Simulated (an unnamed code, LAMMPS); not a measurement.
# Site preference of a vacancy of Ba in glassy 55SiO2-45BaO (mol %) (107 atoms), part 2 of 3

At which site of glassy 55SiO2-45BaO (mol %) (107 atoms) does a vacancy of Ba cost least, and what about the site decides it?

unnamed code; Kohn-Sham DFT, PBE, PAW (set soft_2), plane waves.

The cell: 23 Si, 19 Ba and 65 O. The quench rate of 100 K/ps far exceeds what a furnace or splat quench reaches. The network of bonds at the start is that of the classical potential that made the cell. Sampling is at Γ alone, for a cell whose shortest periodic width is 12 Å. No spin–orbit coupling is included.

So far. Step 2 (Single point at the start): The r.m.s. force at the start is 1.2 eV/Å. Step 3 (Relaxation): The relaxation converged after 12 steps, 7.62 eV below its start, with a largest force component of 0.048 eV/Å.

### 5. Vacancy of Ba, site Ba35

The site has 5 bonded neighbours (O5) at 2.73 Å on average, by cutoffs that count no bonds between two metal atoms or like ions. The change is made in the relaxed cell and the atoms are relaxed again, with spin allowed.

Contents of input.yaml:

```yaml
crystal:
  lattice:
    - [12.12446, 0.0, 0.0]
    - [0.0, 12.12446, 0.0]
    - [0.0, 0.0, 12.12446]
  atoms:
    [... atom lines 1 to 31 left out ...]
    - { symbol: Ba, position: [0.13564, 0.86988, 0.80164] }
    - { symbol: Ba, position: [0.4927, 0.7124, 0.72527] }
    - { symbol: Ba, position: [0.02138, 0.6087, 0.60692] }
    - { symbol: Ba, position: [0.71751, 0.82424, 0.08652] }
    - { symbol: Ba, position: [0.41646, 0.06075, 0.74748] }
    - { symbol: Ba, position: [0.13793, 0.06153, 0.55004] }
    - { symbol: Ba, position: [0.85415, 0.84663, 0.40946] }
    [... atom lines 39 to 106 left out ...]
magnetization:
  spin_polarized: true
kpoints:
  mp_grid: { grid: [1, 1, 1] }
hamiltonian:
  xc: pbe
scf:
  occupations: { method: fermi_dirac, width: 0.025 }
  lower_state_search: "off"
output:
  forces: true
  eigenvalues: true
relax:
  f_tol: 0.05
  max_steps: 90
```

Command:

```bash
$ dft run input.yaml --threads 4 --pin off --max-ram 8192MiB --backend cpu --events-out ev --progress --plain --runs-dir out
```

Numbers of over 12 decimals in the logs are rounded to 6 here.

What it wrote:

```text
[...]
Crystal: 106 atoms, lattice volume = 1782.326 Å³
Basis set: ecut = 420 eV, 34889 PW (Γ), exchange–correlation on 180×180×180 points (8 copies of the dense FFT grid, shifted against one another)
Bands: 439, of which v1, the nominal top of the filled ones, is band 331 counted from 1 (330 counted from 0)
Symmetry: 1 space group operations
[...]
k-points: 1
[...]
Starting moments: Σ|m| = 3 μB on 5 of 106 sites
[...]
SCF iter   1: F=—  HF=-158796.422844 eV  |F-HF|=—  |Δ(HF+E_count)|=         —  Δρ=3.67e-2 (↑3.41e-2 ↓3.67e-2)  dr2=2.68e2  dr2_m=1.08e0  M=0.453 μB ∫|m|=1.249 μB  β_m=0.30  ethr=3.10e-3  ⟨swp⟩=8.0  Hψ=4472  notcnv=0  defer=168
[...]
spin=Collinear: Kerker preconditioning applied to the charge; magnetization (m = ρ↑ − ρ↓) channel mixes plain (no charge-response kernel on spin).
SCF iter   2: F=—  HF=-158777.817609 eV  |F-HF|=—  |Δ(HF+E_count)|=    1.86e1  Δρ=2.71e-2 (↑2.52e-2 ↓2.71e-2)  dr2=1.38e2  dr2_m=6.65e-1  M=1.140 μB ∫|m|=1.683 μB  β_m=0.30  ethr=3.10e-3  ⟨swp⟩=2.0  Hψ=1594  notcnv=0  defer=196
[...]
SCF iter  12: F=—  HF=-158736.976085 eV  |F-HF|=—  |Δ(HF+E_count)|=   5.68e-2  Δρ=7.14e-3 (↑3.27e-3 ↓7.14e-3)  dr2=4.88e0  dr2_m=1.30e-1  M=2.000 μB ∫|m|=2.153 μB  β_m=0.30  ethr=8.83e-4  ⟨swp⟩=2.0  Hψ=686  notcnv=0  defer=203
[...]
spin-set hold released at iteration 12 (site moments contracting): the magnetisation degrees of freedom join the quasi-Newton model from the next iteration; the mixer history was flushed
SCF iter  13: F=—  HF=-158737.036858 eV  |F-HF|=—  |Δ(HF+E_count)|=   6.08e-2  Δρ=1.38e-2 (↑2.19e-3 ↓1.38e-2)  dr2=8.04e0  dr2_m=7.43e-1  M=1.896 μB ∫|m|=2.176 μB  β_m=0.17  ethr=7.37e-4  ⟨swp⟩=2.0  Hψ=1119  notcnv=0  defer=203
[...]
SCF iter  49: F=-158736.413306 eV  HF=-158736.413308 eV  |F-HF|=2.25e-6  |Δ(HF+E_count)|=   6.72e-7  Δρ=7.38e-6 (↑2.94e-6 ↓7.38e-6)  dr2=3.34e-6  dr2_m=2.85e-7  M=1.984 μB ∫|m|=2.177 μB  ethr=1.64e-9  ⟨swp⟩=3.0  Hψ=2152  notcnv=0
SCF 1 converged in 49 iterations: F = -158736.413306 eV  dr2 = 3.34e-6
[...]
relax step   1: F+E_penalty+E_count = -158736.41330565 eV  Δ(F+E_penalty+E_count) = +0.000e0 eV  max|allowed force component| = 1.174e0 eV/Å  Δτ_max = 0.0000 Å  (49 SCF iters, dr2 threshold 6.25e-5 eV, accepted)
[... from here on, the SCF cycles and remarks between the steps are left out ...]
relax step   2: F+E_penalty+E_count = -158737.17428859 eV  Δ(F+E_penalty+E_count) = -7.610e-1 eV  max|allowed force component| = 8.575e-1 eV/Å  Δτ_max = 0.1950 Å  (30 SCF iters, dr2 threshold 8.62e-5 eV, accepted)
relax step   3: F+E_penalty+E_count = -158737.54739538 eV  Δ(F+E_penalty+E_count) = -3.731e-1 eV  max|allowed force component| = 6.747e-1 eV/Å  Δτ_max = 0.1950 Å  (20 SCF iters, dr2 threshold 4.60e-5 eV, accepted)
relax step   4: F+E_penalty+E_count = -158737.76338479 eV  Δ(F+E_penalty+E_count) = -2.160e-1 eV  max|allowed force component| = 2.216e-1 eV/Å  Δτ_max = 0.2000 Å  (22 SCF iters, dr2 threshold 1.00e-4 eV, accepted)
relax step   5: F+E_penalty+E_count = -158737.83008491 eV  Δ(F+E_penalty+E_count) = -6.670e-2 eV  max|allowed force component| = 2.754e-1 eV/Å  Δτ_max = 0.0821 Å  (22 SCF iters, dr2 threshold 5.30e-6 eV, accepted)
relax step   6: F+E_penalty+E_count = -158737.92615120 eV  Δ(F+E_penalty+E_count) = -9.607e-2 eV  max|allowed force component| = 1.707e-1 eV/Å  Δτ_max = 0.2000 Å  (21 SCF iters, dr2 threshold 8.18e-6 eV, accepted)
relax step   7: F+E_penalty+E_count = -158737.97990710 eV  Δ(F+E_penalty+E_count) = -5.376e-2 eV  max|allowed force component| = 1.378e-1 eV/Å  Δτ_max = 0.2000 Å  (29 SCF iters, dr2 threshold 1.12e-5 eV, accepted)
relax step   8: F+E_penalty+E_count = -158738.01517351 eV  Δ(F+E_penalty+E_count) = -3.527e-2 eV  max|allowed force component| = 2.239e-1 eV/Å  Δτ_max = 0.1991 Å  (28 SCF iters, dr2 threshold 7.30e-6 eV, accepted)
relax step   9: F+E_penalty+E_count = -158738.02764685 eV  Δ(F+E_penalty+E_count) = -1.247e-2 eV  max|allowed force component| = 2.412e-1 eV/Å  Δτ_max = 0.1118 Å  (17 SCF iters, dr2 threshold 3.27e-5 eV, accepted)
relax step  10: F+E_penalty+E_count = -158738.04140718 eV  Δ(F+E_penalty+E_count) = -1.376e-2 eV  max|allowed force component| = 1.491e-1 eV/Å  Δτ_max = 0.0299 Å  (21 SCF iters, dr2 threshold 5.82e-5 eV, accepted)
relax step  11: F+E_penalty+E_count = -158738.02852661 eV  Δ(F+E_penalty+E_count) = +1.288e-2 eV  max|allowed force component| = 1.745e-1 eV/Å  Δτ_max = 0.2000 Å  (21 SCF iters, dr2 threshold 8.50e-6 eV, rejected (line search))
relax step  12: F+E_penalty+E_count = -158738.05577158 eV  Δ(F+E_penalty+E_count) = -1.436e-2 eV  max|allowed force component| = 7.533e-2 eV/Å  Δτ_max = 0.0845 Å  (33 SCF iters, accepted)
relax step  13: F+E_penalty+E_count = -158738.05106386 eV  Δ(F+E_penalty+E_count) = +4.708e-3 eV  max|allowed force component| = 1.204e-1 eV/Å  Δτ_max = 0.1000 Å  (25 SCF iters, rejected (line search))
relax step  14: F+E_penalty+E_count = -158738.06479266 eV  Δ(F+E_penalty+E_count) = -9.021e-3 eV  max|allowed force component| = 4.831e-2 eV/Å  Δτ_max = 0.0495 Å  (24 SCF iters, accepted)
relax step  15: F+E_penalty+E_count = -158738.06927977 eV  Δ(F+E_penalty+E_count) = -4.487e-3 eV  max|allowed force component| = 5.910e-2 eV/Å  Δτ_max = 0.0491 Å  (23 SCF iters, accepted)
relax step  16: F+E_penalty+E_count = -158738.07365447 eV  Δ(F+E_penalty+E_count) = -4.375e-3 eV  max|allowed force component| = 1.019e-1 eV/Å  Δτ_max = 0.0713 Å  (22 SCF iters, accepted)
relax step  17: F+E_penalty+E_count = -158738.07830027 eV  Δ(F+E_penalty+E_count) = -4.646e-3 eV  max|allowed force component| = 1.583e-1 eV/Å  Δτ_max = 0.0891 Å  (18 SCF iters, dr2 threshold 1.04e-5 eV, accepted)
relax step  18: F+E_penalty+E_count = -158738.08280645 eV  Δ(F+E_penalty+E_count) = -4.506e-3 eV  max|allowed force component| = 1.592e-1 eV/Å  Δτ_max = 0.0958 Å  (15 SCF iters, dr2 threshold 2.51e-5 eV, accepted)
relax step  19: F+E_penalty+E_count = -158738.08604651 eV  Δ(F+E_penalty+E_count) = -3.240e-3 eV  max|allowed force component| = 7.287e-2 eV/Å  Δτ_max = 0.0506 Å  (11 SCF iters, dr2 threshold 2.53e-5 eV, accepted)
relax step  20: F+E_penalty+E_count = -158738.08927092 eV  Δ(F+E_penalty+E_count) = -3.224e-3 eV  max|allowed force component| = 8.518e-2 eV/Å  Δτ_max = 0.0499 Å  (18 SCF iters, accepted)
relax step  21: F+E_penalty+E_count = -158738.09219812 eV  Δ(F+E_penalty+E_count) = -2.927e-3 eV  max|allowed force component| = 5.684e-2 eV/Å  Δτ_max = 0.0439 Å  (18 SCF iters, accepted)
relax step  22: F+E_penalty+E_count = -158738.09431663 eV  Δ(F+E_penalty+E_count) = -2.119e-3 eV  max|allowed force component| = 5.295e-2 eV/Å  Δτ_max = 0.0383 Å  (18 SCF iters, accepted)
relax step  23: F+E_penalty+E_count = -158738.09621989 eV  Δ(F+E_penalty+E_count) = -1.903e-3 eV  max|allowed force component| = 4.851e-2 eV/Å  Δτ_max = 0.0411 Å  (20 SCF iters, accepted)
relax step  24: F+E_penalty+E_count = -158738.09837991 eV  Δ(F+E_penalty+E_count) = -2.160e-3 eV  max|allowed force component| = 6.175e-2 eV/Å  Δτ_max = 0.0614 Å  (20 SCF iters, accepted)
relax step  25: F+E_penalty+E_count = -158738.10068101 eV  Δ(F+E_penalty+E_count) = -2.301e-3 eV  max|allowed force component| = 7.553e-2 eV/Å  Δτ_max = 0.0612 Å  (16 SCF iters, dr2 threshold 3.20e-6 eV, accepted)
relax step  26: F+E_penalty+E_count = -158738.10355161 eV  Δ(F+E_penalty+E_count) = -2.871e-3 eV  max|allowed force component| = 1.029e-1 eV/Å  Δτ_max = 0.0940 Å  (15 SCF iters, dr2 threshold 5.70e-6 eV, accepted)
relax step  27: F+E_penalty+E_count = -158738.10606853 eV  Δ(F+E_penalty+E_count) = -2.517e-3 eV  max|allowed force component| = 8.793e-2 eV/Å  Δτ_max = 0.0378 Å  (10 SCF iters, dr2 threshold 1.06e-5 eV, accepted)
relax step  28: F+E_penalty+E_count = -158738.10851244 eV  Δ(F+E_penalty+E_count) = -2.444e-3 eV  max|allowed force component| = 5.764e-2 eV/Å  Δτ_max = 0.0326 Å  (12 SCF iters, dr2 threshold 5.64e-6 eV, accepted)
relax step  29: F+E_penalty+E_count = -158738.10538901 eV  Δ(F+E_penalty+E_count) = +3.123e-3 eV  max|allowed force component| = 1.575e-1 eV/Å  Δτ_max = 0.0699 Å  (19 SCF iters, rejected (line search))
relax step  30: F+E_penalty+E_count = -158738.11186560 eV  Δ(F+E_penalty+E_count) = -3.353e-3 eV  max|allowed force component| = 3.946e-2 eV/Å  Δτ_max = 0.0335 Å  (19 SCF iters, accepted)
SCF converged after 19 iterations
Magnetization: 1.9977 μB (331.9989 up, 330.0011 down)
Absolute magnetization: 2.2250 μB (∫|ρ↑−ρ↓|, with the PAW one-centre terms)
[...]
Per-site moments (μB) at R_I (Å): [(-0.000101634, 0.660998), (-2.2403459127638586e-5, 0.655790), (-4.832326433266881e-5, 0.672774), (-4.1541821100367685e-6, 0.660151), (-0.000561329, [...]
Free energy (F): -158738.111866 eV
[...]
Internal energy: -158738.059295 eV  (E = F + TS)
E sigma→0 (E₀):  -158738.085580 eV
Entropy (-TS):   -0.052571 eV (-0.496 meV/atom)
Fermi energy:    4.850363 eV
[...]
--- Forces (eV/Å), atoms counted from 1 ---
  atom   1  Si     0.02783435     0.01540970    -0.01667430
  atom   2  Si     0.00460029     0.00545268    -0.00756652
  atom   3  Si     0.00877617    -0.00878700    -0.01828952
  atom   4  Si    -0.00254422     0.00600239     0.01699369
  atom   5  Si     0.00056932    -0.00436934    -0.01662260
  atom   6  Si    -0.01267016     0.00362808     0.00467621
  atom   7  Si     0.01257743     0.00263770    -0.01059666
  atom   8  Si     0.00172007     0.01010679    -0.00606198
  atom   9  Si     0.02281087    -0.00703984    -0.00888025
  atom  10  Si     0.03245347    -0.00578730     0.01080352
  atom  11  Si    -0.01867239     0.01585712    -0.01802696
  atom  12  Si     0.00882923     0.00599901     0.00264660
  atom  13  Si     0.01072185    -0.00713433     0.00283650
  atom  14  Si    -0.00318588    -0.00131444     0.00003051
[...]
atom 105  O      0.00414302     0.00169632     0.01249157
  atom 106  O     -0.01689486    -0.01942565    -0.00568424
  max |Σ_I F_I| component: 6.34e-5 eV/Å
--- Band table (eV) ---
[...]
--- Relaxed structure (30 steps of the walk, 27 accepted, 0 SCFs on fresh bases) ---
  F+E_penalty+E_count = -158738.11186560 eV   max|allowed force component| = 3.946e-2 eV/Å
  atoms:
    - { symbol: Si, position: [0.642383, 0.961408, 0.572306] }
    - { symbol: Si, position: [0.728574, 0.563948, 0.298318] }
    - { symbol: Si, position: [0.273516, 0.627929, 0.872167] }
    - { symbol: Si, position: [0.331944, 0.237874, 0.965849] }
[...]
- { symbol: O, position: [0.421936, 0.155891, 0.024118] }
```

Run time: 34 min. Hardware: 4 threads of Arm Neoverse V2, shared host; peak memory 4.3 GiB; 2.3 h of CPU time.

The relaxation converged after 30 steps, 1.70 eV below its start, with a largest force component of 0.039 eV/Å.

The surroundings of the place of the removed atom, after relaxation: 10 atoms, nearest first, with positions taken from that point. Atoms keep their numbers of the cell before the removal, where the removed atom was number 35.

```csv
atom,x,y,z,distance (Å),bonds,moment (μB)
O77,1.40,-1.26,1.78,2.60,3,0.00
O61,1.05,2.17,1.05,2.63,4,0.00
Ba34,-1.29,2.56,-1.05,3.06,7,0.00
O50,-2.37,0.11,-2.02,3.11,3,0.00
O103,2.83,-1.25,-0.85,3.21,4,0.00
O51,-2.41,-1.12,1.91,3.28,3,0.01
Ba40,3.09,0.47,1.16,3.34,5,0.00
O46,-1.02,-3.28,0.66,3.50,4,0.01
Si14,-1.74,-2.57,1.91,3.64,4,0.00
Si3,0.12,3.03,2.08,3.68,4,0.00
```

The column of bonds counts only the pairs O-Si within 2.12 Å, O-Ba within 3.33 Å; other neighbours, such as metal atoms beside each other in a compound, aren't counted, and periodic images can show an atom twice.

The largest move is 1.67 Å, by Ba34.

### 6. Vacancy of Ba, site Ba37

The site has 9 bonded neighbours (O9) at 2.98 Å on average. 

input.yaml, the sections that differ from step 5:

```yaml
crystal:
  lattice:
    - [12.12446, 0.0, 0.0]
    - [0.0, 12.12446, 0.0]
    - [0.0, 0.0, 12.12446]
  atoms:
    [... atom lines 1 to 33 left out ...]
    - { symbol: Ba, position: [0.02138, 0.6087, 0.60692] }
    - { symbol: Ba, position: [0.26382, 0.37785, 0.70071] }
    - { symbol: Ba, position: [0.71751, 0.82424, 0.08652] }
    - { symbol: Ba, position: [0.13793, 0.06153, 0.55004] }
    - { symbol: Ba, position: [0.85415, 0.84663, 0.40946] }
    - { symbol: Ba, position: [0.5742, 0.41719, 0.80168] }
    - { symbol: Ba, position: [0.52158, 0.74409, 0.38182] }
    [... atom lines 41 to 106 left out ...]
# magnetization, kpoints, hamiltonian, scf, output, relax: as in step 5
```

What it wrote:

```text
[...]
Crystal: 106 atoms, lattice volume = 1782.326 Å³
Basis set: ecut = 420 eV, 34889 PW (Γ), exchange–correlation on 180×180×180 points (8 copies of the dense FFT grid, shifted against one another)
Bands: 440, of which v1, the nominal top of the filled ones, is band 331 counted from 1 (330 counted from 0)
Symmetry: 1 space group operations
[...]
k-points: 1
[...]
Starting moments: Σ|m| = 5.4 μB on 9 of 106 sites
[...]
SCF iter   1: F=—  HF=-158798.522066 eV  |F-HF|=—  |Δ(HF+E_count)|=         —  Δρ=3.80e-2 (↑3.36e-2 ↓3.80e-2)  dr2=2.61e2  dr2_m=2.02e0  M=2.005 μB ∫|m|=3.001 μB  β_m=0.30  ethr=3.10e-3  ⟨swp⟩=9.0  Hψ=4828  notcnv=0  defer=144
[...]
SCF iter   3: F=—  HF=-158748.980405 eV  |F-HF|=—  |Δ(HF+E_count)|=    1.54e1  Δρ=2.20e-2 (↑1.82e-2 ↓2.20e-2)  dr2=4.68e1  dr2_m=1.00e0  M=1.999 μB ∫|m|=2.516 μB  β_m=0.30  ethr=3.10e-3  ⟨swp⟩=3.0  Hψ=1656  notcnv=0  defer=208
[...]
SCF iter   9: F=—  HF=-158736.342455 eV  |F-HF|=—  |Δ(HF+E_count)|=   7.48e-3  Δρ=4.61e-3 (↑2.19e-3 ↓4.61e-3)  dr2=7.80e-1  dr2_m=9.61e-2  M=1.668 μB ∫|m|=1.904 μB  β_m=0.30  ethr=1.72e-4  ⟨swp⟩=3.0  Hψ=1124  notcnv=0  defer=208
[...]
SCF iter  11: F=—  HF=-158736.357131 eV  |F-HF|=—  |Δ(HF+E_count)|=   1.14e-1  Δρ=4.21e-3 (↑1.83e-3 ↓4.21e-3)  dr2=5.82e-1  dr2_m=8.51e-2  M=1.819 μB ∫|m|=2.026 μB  β_m=0.13  ethr=1.18e-4  ⟨swp⟩=4.0  Hψ=983  notcnv=0  defer=208
[...]
SCF iter  27: F=-158736.447790 eV  HF=-158736.447803 eV  |F-HF|=1.28e-5  |Δ(HF+E_count)|=   1.36e-6  Δρ=2.35e-5 (↑5.54e-6 ↓2.35e-5)  dr2=1.82e-5  dr2_m=2.07e-6  M=1.980 μB ∫|m|=2.179 μB  β_m=0.20  ethr=2.66e-9  ⟨swp⟩=2.0  Hψ=2380  notcnv=0
SCF iter  28: F=-158736.447802 eV  HF=-158736.447804 eV  |F-HF|=1.45e-6  |Δ(HF+E_count)|=   5.16e-7  Δρ=9.55e-6 (↑3.22e-6 ↓9.55e-6)  dr2=3.02e-6  dr2_m=4.14e-7  M=1.980 μB ∫|m|=2.179 μB  ethr=2.66e-9  ⟨swp⟩=2.0  Hψ=2108  notcnv=0
SCF 1 converged in 28 iterations: F = -158736.447802 eV  dr2 = 3.02e-6
[...]
relax step   1: F+E_penalty+E_count = -158736.44780240 eV  Δ(F+E_penalty+E_count) = +0.000e0 eV  max|allowed force component| = 1.811e0 eV/Å  Δτ_max = 0.0000 Å  (28 SCF iters, dr2 threshold 6.25e-5 eV, accepted)
[... from here on, the SCF cycles and remarks between the steps are left out ...]
relax step   2: F+E_penalty+E_count = -158737.24289915 eV  Δ(F+E_penalty+E_count) = -7.951e-1 eV  max|allowed force component| = 1.032e0 eV/Å  Δτ_max = 0.1950 Å  (19 SCF iters, dr2 threshold 1.00e-4 eV, accepted)
relax step   3: F+E_penalty+E_count = -158737.53365840 eV  Δ(F+E_penalty+E_count) = -2.908e-1 eV  max|allowed force component| = 5.695e-1 eV/Å  Δτ_max = 0.1935 Å  (16 SCF iters, dr2 threshold 6.66e-5 eV, accepted)
relax step   4: F+E_penalty+E_count = -158737.63548266 eV  Δ(F+E_penalty+E_count) = -1.018e-1 eV  max|allowed force component| = 4.025e-1 eV/Å  Δτ_max = 0.0872 Å  (12 SCF iters, dr2 threshold 9.88e-5 eV, accepted)
relax step   5: F+E_penalty+E_count = -158737.70323087 eV  Δ(F+E_penalty+E_count) = -6.775e-2 eV  max|allowed force component| = 4.540e-1 eV/Å  Δτ_max = 0.0487 Å  (14 SCF iters, dr2 threshold 4.93e-5 eV, accepted)
relax step   6: F+E_penalty+E_count = -158737.76142078 eV  Δ(F+E_penalty+E_count) = -5.819e-2 eV  max|allowed force component| = 3.527e-1 eV/Å  Δτ_max = 0.1133 Å  (17 SCF iters, dr2 threshold 1.00e-4 eV, accepted)
relax step   7: F+E_penalty+E_count = -158737.78239940 eV  Δ(F+E_penalty+E_count) = -2.098e-2 eV  max|allowed force component| = 1.642e-1 eV/Å  Δτ_max = 0.0304 Å  (11 SCF iters, dr2 threshold 7.51e-5 eV, accepted)
relax step   8: F+E_penalty+E_count = -158737.80228158 eV  Δ(F+E_penalty+E_count) = -1.988e-2 eV  max|allowed force component| = 1.833e-1 eV/Å  Δτ_max = 0.2000 Å  (23 SCF iters, dr2 threshold 5.84e-6 eV, accepted)
relax step   9: F+E_penalty+E_count = -158737.83928657 eV  Δ(F+E_penalty+E_count) = -3.700e-2 eV  max|allowed force component| = 1.451e-1 eV/Å  Δτ_max = 0.0416 Å  (17 SCF iters, dr2 threshold 7.28e-6 eV, accepted)
relax step  10: F+E_penalty+E_count = -158737.85684829 eV  Δ(F+E_penalty+E_count) = -1.756e-2 eV  max|allowed force component| = 1.254e-1 eV/Å  Δτ_max = 0.0379 Å  (11 SCF iters, dr2 threshold 1.32e-5 eV, accepted)
relax step  11: F+E_penalty+E_count = -158737.87795275 eV  Δ(F+E_penalty+E_count) = -2.110e-2 eV  max|allowed force component| = 1.178e-1 eV/Å  Δτ_max = 0.1103 Å  (14 SCF iters, dr2 threshold 9.85e-6 eV, accepted)
relax step  12: F+E_penalty+E_count = -158737.90016194 eV  Δ(F+E_penalty+E_count) = -2.221e-2 eV  max|allowed force component| = 3.185e-1 eV/Å  Δτ_max = 0.1966 Å  (9 SCF iters, dr2 threshold 1.04e-5 eV, accepted)
relax step  13: F+E_penalty+E_count = -158737.92901885 eV  Δ(F+E_penalty+E_count) = -2.886e-2 eV  max|allowed force component| = 3.400e-1 eV/Å  Δτ_max = 0.0874 Å  (6 SCF iters, dr2 threshold 8.95e-5 eV, accepted)
relax step  14: F+E_penalty+E_count = -158737.97150618 eV  Δ(F+E_penalty+E_count) = -4.249e-2 eV  max|allowed force component| = 4.159e-1 eV/Å  Δτ_max = 0.1961 Å  (7 SCF iters, dr2 threshold 1.00e-4 eV, accepted)
relax step  15: F+E_penalty+E_count = -158737.99760463 eV  Δ(F+E_penalty+E_count) = -2.610e-2 eV  max|allowed force component| = 2.922e-1 eV/Å  Δτ_max = 0.0686 Å  (6 SCF iters, dr2 threshold 1.00e-4 eV, accepted)
relax step  16: F+E_penalty+E_count = -158738.00805258 eV  Δ(F+E_penalty+E_count) = -1.045e-2 eV  max|allowed force component| = 1.021e-1 eV/Å  Δτ_max = 0.0747 Å  (7 SCF iters, dr2 threshold 4.22e-5 eV, accepted)
relax step  17: F+E_penalty+E_count = -158738.01563742 eV  Δ(F+E_penalty+E_count) = -7.585e-3 eV  max|allowed force component| = 1.006e-1 eV/Å  Δτ_max = 0.0465 Å  (10 SCF iters, accepted)
relax step  18: F+E_penalty+E_count = -158737.90709673 eV  Δ(F+E_penalty+E_count) = +1.085e-1 eV  max|allowed force component| = 3.364e-1 eV/Å  Δτ_max = 0.2000 Å  (13 SCF iters, rejected (line search))
relax step  19: F+E_penalty+E_count = -158738.02583696 eV  Δ(F+E_penalty+E_count) = -1.020e-2 eV  max|allowed force component| = 3.441e-2 eV/Å  Δτ_max = 0.0539 Å  (13 SCF iters, accepted)
SCF converged after 13 iterations
Magnetization: 1.9900 μB (331.9950 up, 330.0050 down)
Absolute magnetization: 2.2202 μB (∫|ρ↑−ρ↓|, with the PAW one-centre terms)
[...]
Per-site moments (μB) at R_I (Å): [(-6.211413712101927e-5, 0.662311), (-1.5390801851901371e-6, 0.656188), (-6.848463079516362e-6, 0.677285), (-1.4047532963419312e-6, 0.658676), (-1.560954881000279e-5, 0.646617), [...]
Free energy (F): -158738.025837 eV
[...]
Internal energy: -158738.022574 eV  (E = F + TS)
E sigma→0 (E₀):  -158738.024206 eV
Entropy (-TS):   -0.003263 eV (-0.031 meV/atom)
Fermi energy:    5.090966 eV
[...]
Σ components = -158738.025837   (vs F -158738.025837, Δ=0.00e0)
--- Forces (eV/Å), atoms counted from 1 ---
  atom   1  Si    -0.02515223    -0.00927021    -0.01949224
  atom   2  Si     0.02312431     0.00767904     0.01364865
  atom   3  Si    -0.00495235     0.00725633    -0.01570077
  atom   4  Si    -0.00891059    -0.00837555    -0.00106159
[...]
atom 106  O     -0.00085338    -0.00017541    -0.00373353
  max |Σ_I F_I| component: 6.37e-5 eV/Å
--- Band table (eV) ---
[...]
--- Relaxed structure (19 steps of the walk, 18 accepted, 0 SCFs on fresh bases) ---
  F+E_penalty+E_count = -158738.02583696 eV   max|allowed force component| = 3.441e-2 eV/Å
  atoms:
    - { symbol: Si, position: [0.632969, 0.966793, 0.574985] }
    - { symbol: Si, position: [0.745057, 0.566307, 0.304389] }
    - { symbol: Si, position: [0.271830, 0.614287, 0.865702] }
    - { symbol: Si, position: [0.340007, 0.238654, 0.961290] }
[...]
- { symbol: O, position: [0.413645, 0.142301, 0.019221] }
```

It took 18 min on 4 threads; peak memory 4.3 GiB.

The relaxation converged after 19 steps, 1.58 eV below its start, with a largest force component of 0.034 eV/Å.

(Part 2 of 3 ends here.)

[Logs are printed without paths, hosts, clocks, repeated set-up lines and the standing remarks that a program may print on its own settings, such as how far it seeks lower states.]

[Hosts, paths, dates, database ids (printed as entryN), source tags and the programs' standing remarks are cut or masked in the printed files.]
